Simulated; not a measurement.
# Scatterers in a Se chain started as a zigzag, part 2 of 5

Aim: how strongly do single defects scatter electrons in this chain?

DFT LDA, plane waves, PAW; relaxation of a chain's period (the session's first sound run).

So far. Step 2 (Relaxing the period): The cell's length comes to 4.072 Å with no moment.

### 3. The wire at its relaxed period

This step: DFT LDA, plane waves, PAW; channels and complex bands of a perfect chain.

At the relaxed period the Bloch states of the perfect chain are found at each energy: those that move forward count the open channels, and those that decay describe how a disturbance dies away inside the wire itself. An energy step of 0.035 eV is under the 0.039 eV that the program asks for its thermal average at 300 K.

The input, input.yaml:

```yaml
crystal:
  lattice:
    - [9.0, 0.0, 0.0]
    - [0.0, 7.5, 0.0]
    - [0.0, 0.0, 4.0723116973]
  atoms:
    - { symbol: Se, position: [0.435294992, 0.5, 0.0] }
    - { symbol: Se, position: [0.564705008, 0.5, 0.5] }
kpoints:
  mp_grid: { grid: [1, 1, 20] }
scf:
  occupations: { method: fermi_dirac, width: 0.05 }
hamiltonian:
  xc: lda
output:
  transmission:
    e_range: [-2, 2]
    de: 0.035
    kmesh: [1, 1]
    reduced_basis: true
    leads: [[0, 0]]
```

On the command line:

```console
dft run input.yaml --threads 4 --pin off --max-ram 8192MiB --backend cpu --events-out ev --progress --plain --runs-dir out
```

Numbers of over 12 decimals in the logs are rounded to 6 here.

Output:

```text
[...]
Crystal: 2 atoms, lattice volume = 274.881 Å³
Basis set: ecut = 420 eV, 5387 PW (Γ)
Bands: 20, of which v1, the nominal top of the filled ones, is band 16 counted from 1 (15 counted from 0)
Symmetry: 8 space group operations
[...]
k-points: 11 of 20
[...]
SCF iter   1: F=—  HF=-10765.416034 eV  |F-HF|=—  |Δ(HF+E_count)|=         —  Δρ=2.32e-3  dr2=9.88e-3  ethr=1.77e-3  ⟨swp⟩=7.1  Hψ=1133  notcnv=0
[...]
SCF iter   6: F=-10765.417649 eV  HF=-10765.417649 eV  |F-HF|=2.82e-8  |Δ(HF+E_count)|=   1.57e-7  Δρ=1.88e-6  dr2=1.11e-8  ethr=3.13e-10  ⟨swp⟩=5.8  Hψ=717  notcnv=0
SCF 1 converged in 6 iterations: F = -10765.417649 eV  dr2 = 1.11e-8
[...]
transmission: 6 of 36 steps passed
transmission: 12 of 36 steps passed
[...]
transmission: 36 of 36 steps passed
SCF converged after 6 iterations
Free energy (F): -10765.417649 eV
[...]
Internal energy: -10765.411182 eV  (E = F + TS)
E sigma→0 (E₀):  -10765.414416 eV
Entropy (-TS):   -0.006467 eV (-3.234 meV/atom)
Fermi energy:    -2.911336 eV
[...]
--- Band table (eV; the first three rows and the last of 11) ---
  k-point 0: bands = [... 12 lower, -8.4168, -6.4006, -4.6224, -4.2163, -2.2887, 0.1118, 1.1122, 2.5265]
  k-point 1: bands = [... 12 lower, -8.4075, -6.3818, -4.5113, -4.2553, -2.3213, 0.0703, 1.1694, 2.5620]
  k-point 2: bands = [... 12 lower, -8.3754, -6.3256, -4.3711, -4.1928, -2.4182, -0.0176, 1.3107, 2.6642]
  k-point 10: bands = [... 12 lower, -6.8249, -6.8249, -4.6580, -4.6580, 0.3827, 0.3827, 3.0951, 3.0951]
--- Transmission ---
  basis      : 595 plane waves across, 6 finite elements along
  points     : 1, standing for a mesh of 1 x 1
  filling    : by the input's occupations and mesh, since the crystals that have channels conduct as metals do. If one of these is a semiconductor, that mesh has misplaced its level
  energies   : 115 from -2.000000 to 1.990000 eV about the Fermi level, 0.035000 eV apart; the leads are filled to 0.000000 eV, and channels, transmission and decay are at -0.005000 eV
  crystal 0  : Se2, at the sites [0, 0], period 4.0723 Å: whole cells are its period
    offset         : up to 0.0000 Å between an atom of the period and one for which it stands
    filled         : 40.8 meV under the level at which it is neutral
    channels       : 2.000000e0 a spin
    conductance    : 2.2957e14 S/m² at 300 K; may be off by some 0.0 % by where its bands' edges are placed, 0.0 % from the distance to neutral
```

It took 14 s on 4 threads of AMD EPYC 7B13 (Zen 3), shared host; peak memory 0.66 GiB; 47 s of CPU time.

The column dr2 measures how far the density is from self-consistency, as an energy; F and HF (Harris–Foulkes) agree once it is small.

Numbers from this step:

```yaml
channels_at_the_energy_nearest_the_fermi_level_one_spin: 2
conductance_of_the_lead_as_this_run_defines_it: 2.000 G₀
band_gap: 0 eV
```

Table of open channels of the lead, one spin by energy, zero at the Fermi level:

```csv
energy (eV),"open channels of the lead, one spin"
-2.000,2
-1.895,2
-1.790,2
-1.685,3
-1.615,3
-1.510,3
-1.405,3
-1.300,2
-1.195,2
-1.090,2
-0.985,2
-0.915,2
-0.810,2
-0.705,2
-0.600,2
-0.495,2
-0.390,2
-0.285,2
-0.215,2
-0.110,2
-0.005,2
0.100,2
0.205,2
0.310,2
0.415,2
0.485,2
0.590,2
0.695,1
0.800,1
0.905,1
1.010,1
1.115,1
1.185,1
1.290,1
1.395,1
1.500,1
1.605,1
1.710,1
1.815,1
1.885,1
```

The slowest values at each energy, most degenerate partners merged, listed up to 1.5 1/Å. The Im kz of the slowest decaying states by energy, zero at the Fermi level:

```csv
energy (eV),decay 1 (Å⁻¹),decay 2 (Å⁻¹),decay 3 (Å⁻¹),decay 4 (Å⁻¹)
-2.000,0.122,0.990,1.33,1.33
-1.790,0.0643,0.960,1.30,1.31
-1.615,0.933,1.28,1.29,1.40
-1.405,0.900,1.26,1.27,1.38
-1.195,0.129,0.864,1.24,1.24
-0.985,0.220,0.826,1.21,1.22
-0.810,0.274,0.792,1.19,1.20
-0.600,0.330,0.746,1.17,1.18
-0.390,0.384,0.693,1.14,1.16
-0.215,0.438,0.635,1.12,1.14
-0.005,0.531,1.09,1.11,1.25
0.205,0.522,1.06,1.09,1.22
0.415,0.512,1.03,1.06,1.20
0.590,0.502,1.01,1.04,1.18
0.800,0.179,0.487,0.974,1.01
1.010,0.265,0.470,0.939,0.982
1.185,0.319,0.454,0.907,0.958
1.395,0.377,0.432,0.866,0.928
1.605,0.406,0.432,0.819,0.898
1.815,0.377,0.492,0.761,0.866
```

By hand: the program gives 2.2957 × 10^14 S/m² over the cell's cross-section of 67.50 Å² = 6.750 × 10^-19 m², so one cell conducts 1.550 × 10^-4 S. Divided by G0 = 2e²/h = 7.748 × 10^-5 S this is 2.00 G0, a resistance of 6.45 kΩ.

At the computed energy nearest the Fermi level there are 2 channels a spin, and the thermal average gives 2.00 G₀.

### 4. Relaxing the junction, 16 atoms, spin collinear, defect one Se replaced by V

This step: DFT LDA, plane waves, PAW; relaxation of a junction in a chain, ends held.

System of this step: Se chain started as a zigzag, one Se replaced by V. The cell holds 16 atoms: 15 Se and 1 V. Cell: a = 9.000 Å, b = 7.500 Å, c = 32.578 Å, α = 90.0°, β = 90.0°, γ = 90.0°. Regions: held atoms, 12 atoms (12 Se); free atoms, 4 atoms (3 Se and 1 V). Vacuum lies along a and b. The structure's axis is c.

4 atoms at the defect are free to relax, while 12 stay where the perfect chain has them, so that the ends still repeat as a lead.

The input, input.yaml:

```yaml
crystal:
  lattice:
    - [9.0, 0.0, 0.0]
    - [0.0, 7.5, 0.0]
    - [0.0, 0.0, 32.5784935786]
  atoms:
    - { symbol: Se, position: [0.435294992, 0.5, 0.0] }
    - { symbol: Se, position: [0.564705008, 0.5, 0.0625] }
    - { symbol: Se, position: [0.435294992, 0.5, 0.125] }
    - { symbol: Se, position: [0.564705008, 0.5, 0.1875] }
    - { symbol: Se, position: [0.435294992, 0.5, 0.25] }
    - { symbol: Se, position: [0.564705008, 0.5, 0.3125] }
    - { symbol: Se, position: [0.435294992, 0.5, 0.375] }
    - { symbol: Se, position: [0.564705008, 0.5, 0.4375] }
    - { symbol: V, position: [0.435294992, 0.5, 0.5], spin: 3.0 }
    - { symbol: Se, position: [0.564705008, 0.5, 0.5625] }
    - { symbol: Se, position: [0.435294992, 0.5, 0.625] }
    - { symbol: Se, position: [0.564705008, 0.5, 0.6875] }
    - { symbol: Se, position: [0.435294992, 0.5, 0.75] }
    - { symbol: Se, position: [0.564705008, 0.5, 0.8125] }
    - { symbol: Se, position: [0.435294992, 0.5, 0.875] }
    - { symbol: Se, position: [0.564705008, 0.5, 0.9375] }
magnetization:
  spin_polarized: true
kpoints:
  mp_grid: { grid: [1, 1, 2] }
scf:
  occupations: { method: fermi_dirac, width: 0.05 }
hamiltonian:
  xc: lda
relax:
  constraints: [{ sites: [0, 1, 2, 3, 4, 5, 10, 11, 12, 13, 14, 15] }]
  f_tol: 0.03
  max_steps: 40
```

Output:

```text
Warning: crystal.symmetry: narrowed to the stabiliser of the relax constraints — unitary ops 4 → 2; lowered at sites 6, 10 (the operations that carried what is held of a site onto what its image site leaves free; the constrained walk keeps no symmetry that its constraints do not admit)
[...]
Crystal: 16 atoms, lattice volume = 2199.048 Å³
Basis set: ecut = 420 eV, 43027 PW (Γ)
Bands: 154, of which v1, the nominal top of the filled ones, is band 127 counted from 1 (126 counted from 0)
Symmetry: 2 space group operations
k-points: 2
[...]
Starting moments: Σ|m| = 3 μB on 1 of 16 sites
[...]
SCF iter  12: F=-83598.540733 eV  HF=-83598.540733 eV  |F-HF|=1.11e-9  |Δ(HF+E_count)|=   2.14e-9  Δρ=1.33e-7 (↑1.33e-7 ↓4.22e-8)  dr2=1.37e-9  dr2_m=7.29e-11  M=3.030 μB ∫|m|=4.414 μB  ethr=3.08e-11  ⟨swp⟩=1.0  Hψ=1248  notcnv=0
SCF 1 converged in 12 iterations: F = -83598.540733 eV  dr2 = 1.37e-9
[...]
relax step   1: F+E_penalty+E_count = -83598.54073340 eV  Δ(F+E_penalty+E_count) = +0.000e0 eV  max|allowed force component| = 8.811e-1 eV/Å  Δτ_max = 0.0000 Å  (12 SCF iters, dr2 threshold 2.25e-5 eV, accepted)
[...]
SCF iter   1: F=—  HF=-83598.664483 eV  |F-HF|=—  |Δ(HF+E_count)|=         —  Δρ=2.04e-3 (↑2.04e-3 ↓1.71e-3)  dr2=1.83e-1  dr2_m=4.68e-2  M=2.946 μB ∫|m|=4.222 μB  β_m=0.30  ethr=5.75e-5  ⟨swp⟩=1.2  Hψ=1839  notcnv=0  defer=55
eigensolver tolerance schedule calibrated: the retry pair's looser diagonalisation under-reported the residual by θ = 0.21 (0.12/decade); ethr = c·dr2/N_el runs at the constant in force after the calibration composes with the one it found (an armed cap, an earlier calibration), c = 7.1e-2
[...]
SCF iter   2: F=—  HF=-83598.643413 eV  |F-HF|=—  |Δ(HF+E_count)|=   2.11e-2  Δρ=1.30e-3 (↑1.30e-3 ↓1.06e-3)  dr2=6.22e-2  dr2_m=1.92e-2  M=2.962 μB ∫|m|=4.249 μB  β_m=0.50  ethr=5.16e-5  ⟨swp⟩=2.0  Hψ=678  notcnv=0  defer=55
[...]
SCF iter   6: F=-83598.640437 eV  HF=-83598.640440 eV  |F-HF|=2.33e-6  |Δ(HF+E_count)|=   5.10e-6  Δρ=7.63e-6 (↑7.63e-6 ↓5.24e-6)  dr2=3.25e-6  dr2_m=6.60e-7  M=2.986 μB ∫|m|=4.293 μB  ethr=2.29e-9  ⟨swp⟩=1.5  Hψ=1703  notcnv=0
SCF 2 converged in 6 iterations: F = -83598.640437 eV  dr2 = 3.25e-6
[...]
relax step   2: F+E_penalty+E_count = -83598.64043747 eV  Δ(F+E_penalty+E_count) = -9.970e-2 eV  max|allowed force component| = 4.157e-1 eV/Å  Δτ_max = 0.1672 Å  (6 SCF iters, dr2 threshold 4.85e-5 eV, accepted)
SCF iter   1: F=—  HF=-83598.714297 eV  |F-HF|=—  |Δ(HF+E_count)|=         —  Δρ=2.13e-3 (↑2.13e-3 ↓1.68e-3)  dr2=1.80e-1  dr2_m=4.71e-2  M=2.913 μB ∫|m|=4.060 μB  β_m=0.30  ethr=9.71e-4  ⟨swp⟩=4.0  Hψ=1191  notcnv=0  defer=40
[...]
SCF iter   7: F=-83598.675177 eV  HF=-83598.675179 eV  |F-HF|=1.69e-6  |Δ(HF+E_count)|=   4.87e-7  Δρ=2.92e-6 (↑2.92e-6 ↓1.73e-6)  dr2=1.82e-6  dr2_m=4.80e-8  M=2.966 μB ∫|m|=4.137 μB  ethr=1.05e-9  ⟨swp⟩=1.0  Hψ=1759  notcnv=0
SCF 3 converged in 7 iterations: F = -83598.675177 eV  dr2 = 1.82e-6
relax step   3: F+E_penalty+E_count = -83598.67517689 eV  Δ(F+E_penalty+E_count) = -3.474e-2 eV  max|allowed force component| = 1.795e-1 eV/Å  Δτ_max = 0.1906 Å  (7 SCF iters, dr2 threshold 1.08e-5 eV, accepted)
[...]
relax step   4: F+E_penalty+E_count = -83598.67807768 eV  Δ(F+E_penalty+E_count) = -2.901e-3 eV  max|allowed force component| = 1.309e-1 eV/Å  Δτ_max = 0.1145 Å  (7 SCF iters, dr2 threshold 6.01e-6 eV, accepted)
[...]
relax step   5: F+E_penalty+E_count = -83598.68044722 eV  Δ(F+E_penalty+E_count) = -2.370e-3 eV  max|allowed force component| = 1.904e-2 eV/Å  Δτ_max = 0.0441 Å  (6 SCF iters, dr2 threshold 3.19e-6 eV, accepted)
[...]
SCF iter   4: F=-83598.680447 eV  HF=-83598.680447 eV  |F-HF|=6.55e-10  |Δ(HF+E_count)|=   2.02e-8  Δρ=1.04e-7 (↑9.81e-8 ↓1.04e-7)  dr2=8.63e-10  dr2_m=1.17e-10  M=2.955 μB ∫|m|=4.135 μB  ethr=2.71e-11  ⟨swp⟩=2.0  Hψ=1637  notcnv=0
SCF 6 converged in 4 iterations: F = -83598.680447 eV  dr2 = 8.63e-10
relax step   6: F+E_penalty+E_count = -83598.68044733 eV  Δ(F+E_penalty+E_count) = -1.102e-7 eV  max|allowed force component| = 1.910e-2 eV/Å  Δτ_max = 0.0000 Å  (4 SCF iters, accepted)
SCF converged after 4 iterations
Magnetization: 2.9554 μB (127.9777 up, 125.0223 down)
Absolute magnetization: 4.1030 μB (∫|ρ↑−ρ↓|, with the PAW one-centre terms)
[...]
Per-site moments (μB) at R_I (Å): [(0.031574, 0.967612), (0.018936, 0.967612), (-0.010113, 0.967612), (-0.00951969, 0.967612), (0.021311, 0.967612), (0.054587, 0.967612), (0.044946, 0.989485), (-0.098592, 0.937374), (1.933998, 0.936292), (-0.092586, 0.936292), (0.058521, 0.967612), (0.049661, 0.967612), (0.027569, 0.967612), (-0.00600807, 0.967612), (-0.012820, 0.967612), (0.013474, 0.967612)]
Free energy (F): -83598.680447 eV
[...]
Internal energy: -83598.609499 eV  (E = F + TS)
E sigma→0 (E₀):  -83598.644973 eV
Entropy (-TS):   -0.070948 eV (-4.434 meV/atom)
Fermi energy:    -2.858502 eV
[...]
--- Forces (eV/Å), atoms counted from 1 ---
  atom   1  Se    -0.00215450     0.00000000    -0.00824395
  atom   2  Se     0.05903199     0.00000000    -0.00988621
  atom   3  Se    -0.18865174     0.00000000     0.02568449
  atom   4  Se     0.14082690     0.00000000     0.11634052
  atom   5  Se    -0.05978018     0.00000000    -0.01317204
  atom   6  Se     0.01586790     0.00000000     0.34145270
  atom   7  Se    -0.00365887     0.00000000     0.01087206
  atom   8  Se     0.00315756     0.00000000    -0.01473786
  atom   9  V      0.00519005     0.00000000     0.01909625
  atom  10  Se     0.00111952     0.00000000    -0.01427070
  atom  11  Se     0.08740511     0.00000000    -0.19274838
  atom  12  Se    -0.03935198     0.00000000    -0.32680856
  atom  13  Se     0.01103541     0.00000000     0.10632376
  atom  14  Se     0.04811469     0.00000000    -0.04780979
  atom  15  Se    -0.17395718     0.00000000     0.00684467
  atom  16  Se     0.09580899     0.00000000     0.00106129
  max |Σ_I F_I| component: 3.67e-6 eV/Å
--- Relaxed structure (6 steps of the walk, 6 accepted, 0 SCFs on fresh bases) ---
  F+E_penalty+E_count = -83598.68044733 eV   max|allowed force component| = 1.910e-2 eV/Å
  atoms:
    - { symbol: Se, position: [0.435295, 0.5, 0.0] }
    - { symbol: Se, position: [0.564705008, 0.5, 0.0625] }
    - { symbol: Se, position: [0.435295, 0.5, 0.125] }
    - { symbol: Se, position: [0.564705008, 0.5, 0.1875] }
    - { symbol: Se, position: [0.435295, 0.5, 0.25] }
    - { symbol: Se, position: [0.564705008, 0.5, 0.3125] }
    - { symbol: Se, position: [0.461789, 0.5, 0.380419] }
    - { symbol: Se, position: [0.602055, 0.5, 0.444599] }
    - { symbol: V, position: [0.445360, 0.5, 0.499293] }
    - { symbol: Se, position: [0.573364, 0.5, 0.559324] }
    - { symbol: Se, position: [0.435295, 0.5, 0.625] }
    - { symbol: Se, position: [0.564705008, 0.5, 0.6875] }
    - { symbol: Se, position: [0.435295, 0.5, 0.75] }
    - { symbol: Se, position: [0.564705008, 0.5, 0.8125] }
    - { symbol: Se, position: [0.435295, 0.5, 0.875000] }
    - { symbol: Se, position: [0.564705008, 0.5, 0.9375] }
```

Elapsed: 1.7 min, on 4 threads; peak memory 5.1 GiB; 6.4 min of CPU time.

Step by step:

```csv
step,energy less that of the first step (eV),largest force component (eV/Å)
1,0.0000,0.8811
2,-0.0997,0.4157
3,-0.1344,0.1795
4,-0.1373,0.1309
5,-0.1397,0.0190
6,-0.1397,0.0191
```

The atoms that moved most (Å):

```csv
atom,dx,dy,dz,length
Se8,0.336,0.000,0.231,0.408
Se7,0.238,0.000,0.177,0.297
Se10,0.078,0.000,-0.103,0.130
V9,0.091,0.000,-0.023,0.093
```

The relaxed structure:

```xyz
16
Lattice="9.0000 0.0000 0.0000 0.0000 7.5000 0.0000 0.0000 0.0000 32.5785" Properties=species:S:1:pos:R:3
Se    3.9177    3.7500    0.0000
Se    5.0823    3.7500    2.0362
Se    3.9177    3.7500    4.0723
Se    5.0823    3.7500    6.1085
Se    3.9177    3.7500    8.1446
Se    5.0823    3.7500   10.1808
Se    4.1561    3.7500   12.3935
Se    5.4185    3.7500   14.4844
V     4.0082    3.7500   16.2662
Se    5.1603    3.7500   18.2219
Se    3.9177    3.7500   20.3616
Se    5.0823    3.7500   22.3977
Se    3.9177    3.7500   24.4339
Se    5.0823    3.7500   26.4700
Se    3.9177    3.7500   28.5062
Se    5.0823    3.7500   30.5423
```

This step gave:

```yaml
energy_at_zero_smearing: -83598.6450 eV
total_moment: 2.955 μB
absolute_moment: 4.103 μB
```

Site moment by atom:

```csv
atom,site moment (μB)
Se1,0.03
Se2,0.02
Se3,-0.01
Se4,-0.01
Se5,0.02
Se6,0.05
Se7,0.04
Se8,-0.10
V9,1.93
Se10,-0.09
Se11,0.06
Se12,0.05
Se13,0.03
Se14,-0.01
Se15,-0.01
Se16,0.01
```

The largest force component on a free atom ends at 0.019 eV/Å, under the limit of 0.03. V ends nearest to Se at 2.27 Å and Se at 2.27 Å; its sphere holds +1.93 μB.

(Part 2 of 5 ends here.)

[Logs are printed without paths, hosts, clocks, repeated set-up lines and the standing remarks that a program may print on its own settings, such as how far it seeks lower states.]

[Hosts, paths, dates, database ids (printed as entryN), source tags and the programs' standing remarks are cut or masked in the printed files.]
